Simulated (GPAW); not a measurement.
# STM contrast on 1T-MnSe2 monolayer, part 2 of 2

Aim: Tersoff-Hamann images of 1T-MnSe2 monolayer at several biases.

GPAW 26.7.0; GPAW, PAW setups; layer in a repeated cell with vacuum, relaxation of atoms and in-plane cell (the session's first sound run).

So far. Step 2 (Relaxation): The relaxation lowered the energy of the cell by 7.0e-4 eV (energies extrapolated to zero smearing; the optimiser's log prints free energies). The largest force left on a free atom is 0.0028 eV/Å.

### Step 3. The slab's potential (continued)

Level of this step: GPAW, PAW setups; slab in vacuum (GPAW).

Tip height over the top atom over a1 and a2. Sample bias 0.5 V, constant current at the mean current 3.0 Å over the top atom.

Values in Å, 12 rows by 16 columns, each cell a mean:
```
2.80 2.84 2.89 2.94 2.99 3.03 3.06 3.07 3.07 3.05 3.02 2.97 2.93 2.88 2.83 2.79
2.86 2.90 2.95 2.99 3.04 3.07 3.09 3.09 3.08 3.06 3.02 2.97 2.93 2.88 2.85 2.84
2.94 2.97 3.02 3.06 3.08 3.10 3.11 3.10 3.09 3.06 3.02 2.97 2.94 2.91 2.90 2.91
2.99 3.03 3.06 3.09 3.10 3.11 3.11 3.10 3.08 3.05 3.02 2.98 2.95 2.94 2.94 2.95
3.04 3.07 3.08 3.10 3.11 3.11 3.10 3.09 3.07 3.05 3.02 3.00 2.98 2.98 2.99 3.01
3.06 3.07 3.08 3.09 3.09 3.09 3.08 3.08 3.06 3.04 3.02 3.01 3.01 3.01 3.02 3.04
3.04 3.05 3.05 3.05 3.05 3.05 3.05 3.04 3.04 3.03 3.02 3.02 3.02 3.02 3.03 3.04
3.01 3.01 3.00 3.00 3.01 3.01 3.01 3.02 3.02 3.02 3.02 3.02 3.02 3.02 3.02 3.01
2.94 2.94 2.93 2.94 2.95 2.96 2.98 3.00 3.01 3.02 3.02 3.02 3.01 3.00 2.98 2.96
2.89 2.88 2.88 2.89 2.92 2.94 2.97 3.00 3.02 3.02 3.02 3.01 2.99 2.96 2.94 2.91
2.81 2.81 2.83 2.87 2.91 2.95 2.98 3.01 3.03 3.03 3.02 2.99 2.96 2.92 2.88 2.84
2.77 2.79 2.84 2.89 2.93 2.97 3.01 3.04 3.05 3.04 3.02 2.98 2.94 2.90 2.85 2.79
```
Columns: a1 from 0 to 0.944; rows upwards: a2 from 0 to 0.944.

Local density of states summed over the bias window over a1 and a2. Sample bias 0.5 V, constant height 3.0 Å over the top atom.

Values in units of 1e-5 arbitrary, 12 rows by 16 columns, each cell a mean:
```
2.4 2.6 2.9 3.2 3.6 3.9 4.2 4.4 4.3 4.1 3.8 3.5 3.1 2.8 2.5 2.4
2.7 2.9 3.3 3.6 4.0 4.3 4.5 4.6 4.4 4.2 3.8 3.5 3.1 2.8 2.6 2.6
3.2 3.5 3.8 4.2 4.5 4.7 4.8 4.7 4.5 4.2 3.8 3.5 3.2 3.0 2.9 3.0
3.6 3.9 4.2 4.5 4.8 4.9 4.9 4.7 4.5 4.2 3.8 3.6 3.3 3.2 3.2 3.3
4.0 4.3 4.5 4.7 4.8 4.8 4.7 4.6 4.4 4.1 3.9 3.7 3.6 3.6 3.6 3.8
4.2 4.3 4.5 4.6 4.6 4.6 4.5 4.4 4.2 4.0 3.9 3.8 3.8 3.8 3.8 4.0
4.1 4.1 4.1 4.2 4.2 4.1 4.1 4.1 4.0 3.9 3.9 3.9 3.9 3.9 3.9 4.0
3.8 3.7 3.7 3.7 3.7 3.8 3.8 3.8 3.8 3.9 3.9 3.9 3.9 3.8 3.8 3.8
3.3 3.2 3.2 3.2 3.3 3.4 3.5 3.7 3.8 3.9 3.9 3.9 3.8 3.7 3.5 3.4
2.9 2.8 2.8 2.9 3.0 3.2 3.5 3.7 3.8 3.9 3.9 3.8 3.6 3.4 3.2 3.0
2.5 2.5 2.6 2.8 3.0 3.3 3.6 3.8 3.9 4.0 3.9 3.7 3.4 3.1 2.8 2.6
2.3 2.4 2.6 2.9 3.2 3.5 3.8 4.0 4.1 4.1 3.8 3.6 3.2 2.9 2.6 2.4
```
Columns: a1 from 0 to 0.944; rows upwards: a2 from 0 to 0.944.

The potential is flat to 1.7e-5 eV/Å where it is read, so the vacuum is wide enough.

### Step 4. A changed run

One more run, with changed settings.

run.py

```python
import json
import numpy as np
from ase import Atoms
from gpaw import GPAW, PW

slab = Atoms(
    ['Se', 'Mn', 'Se'],
    positions=[
        [1.74100, 1.00517, 8.00000],
        [0.00000, -0.00000, 9.43866],
        [0.00000, 2.01033, 10.87732]],
    cell=[[3.48199, 0.0, 0.0], [-1.741, 3.01549, 0.0], [0.0, 0.0, 18.8773]],
    pbc=[True, True, False],
    magmoms=[0.0, 4.0, 0.0])

slab.calc = GPAW(mode=PW(400), xc='PBE', kpts={'size': (9, 9, 1), 'gamma': True},
                 occupations={'name': 'fermi-dirac', 'width': 1.0}, nbands='160%',
                 convergence={'density': 1e-05}, maxiter=100,
                 poissonsolver={'dipolelayer': 'xy'},
                 symmetry={'tolerance': 1e-3}, txt='slab.txt')
result = {}
energy = slab.get_potential_energy()
fermi = slab.calc.get_fermi_level()
v = slab.calc.get_electrostatic_potential().mean((0, 1)) - fermi
n = slab.calc.get_pseudo_density().mean((0, 1))
L = slab.cell[2, 2]
z = np.arange(len(v)) * L / len(v)
low, high = slab.positions[:, 2].min(), slab.positions[:, 2].max()
below, above = np.interp([low - 5.8, high + 5.8], z, v)
slopes = [np.interp(x, z, np.gradient(v, z)) for x in (low - 5.8, high + 5.8)]
eps = np.array([[slab.calc.get_eigenvalues(k, s) for k in range(len(slab.calc.get_ibz_k_points()))]
                for s in range(slab.calc.get_number_of_spins())]) - fermi
top, bottom = eps[eps < 0].max(), eps[eps > 0].min()
dipole = slab.get_dipole_moment()[2]
print(f'energy {energy:.4f} eV, Fermi level {fermi:.4f} eV, dipole {dipole:.5f} e A')
print(f'potential 5.8 A off the faces, from the Fermi level: lower {below:.4f} eV, upper {above:.4f} eV')
print(f'slope of the potential there: lower {slopes[0]:.5f}, upper {slopes[1]:.5f} eV/A')
print(f'nearest levels on the mesh: {top:.4f} and {bottom:.4f} eV')
print('magnetic moment', round(slab.get_magnetic_moment(), 3))
result.update(energy=energy, fermi=fermi, dipole=dipole, below=below, above=above, slopes=slopes, edges=[top, bottom],
              z=z.tolist(), v=v.tolist(), n=n.tolist(), positions=slab.positions.tolist(),
              forces=slab.get_forces(apply_constraint=False).tolist(), moments=slab.get_magnetic_moments().tolist())
json.dump(result, open('result.json', 'w'))
```

The run is started by

```console
> OMP_NUM_THREADS=1 OPENBLAS_NUM_THREADS=1 python run.py
```

What it wrote:

```text
energy -17.7941 eV, Fermi level -1.7174 eV, dipole 0.00032 e A
potential 5.8 A off the faces, from the Fermi level: lower 5.4143 eV, upper 5.4109 eV
slope of the potential there: lower -0.02806, upper 0.02806 eV/A
nearest levels on the mesh: -0.0098 and 0.0138 eV
magnetic moment 0.0
```

It took 62 s on 1 thread of Arm Neoverse V2, shared host; peak memory 0.24 GiB.

The run finished. A setting was moved off its sound value on purpose, so it serves as a test and not as the result.

The fault put into the input: a smearing of electronvolts (width = 1.0).

The two runs compared:

```csv
quantity,this run,sound run,difference
sum of the site moments (μB),1.139e-6,2.7252,-2.73
```

One result that differs is the sum of the site moments, 1.1e-6 μB against 2.73 μB.

### Step 5. Summary of results

```
work function, both faces : 5.08 eV
dipole along the normal   : 3.2e-4 e Å, near the numerical noise
corrugation at -0.5 V     : 0.198 Å
corrugation at 0.5 V      : 0.356 Å
```

**Reading.** The corrugation at constant current is largest at 0.5 V, where the tip height varies by 0.36 Å over the cell. Negative sample bias images filled states, positive bias empty ones. The images are of Tersoff-Hamann type: an s-wave tip, no tip-sample forces, heights closer than in a microscope. The small printed dipole stands for a step of -5.5 meV from the lower to the upper face, and the probes find -3.3 meV; values this small are near the numerical noise of both. One magnetic start was tried; another order may lie lower. The layer's cell and atoms come from the relaxation; spin-orbit coupling and temperature are left out.

[Logs are printed without paths, hosts, clocks, repeated set-up lines and the standing remarks that a program may print on its own settings, such as how far it seeks lower states.]

[Hosts, paths, dates, database ids (printed as entryN), source tags and the programs' standing remarks are cut or masked in the printed files.]
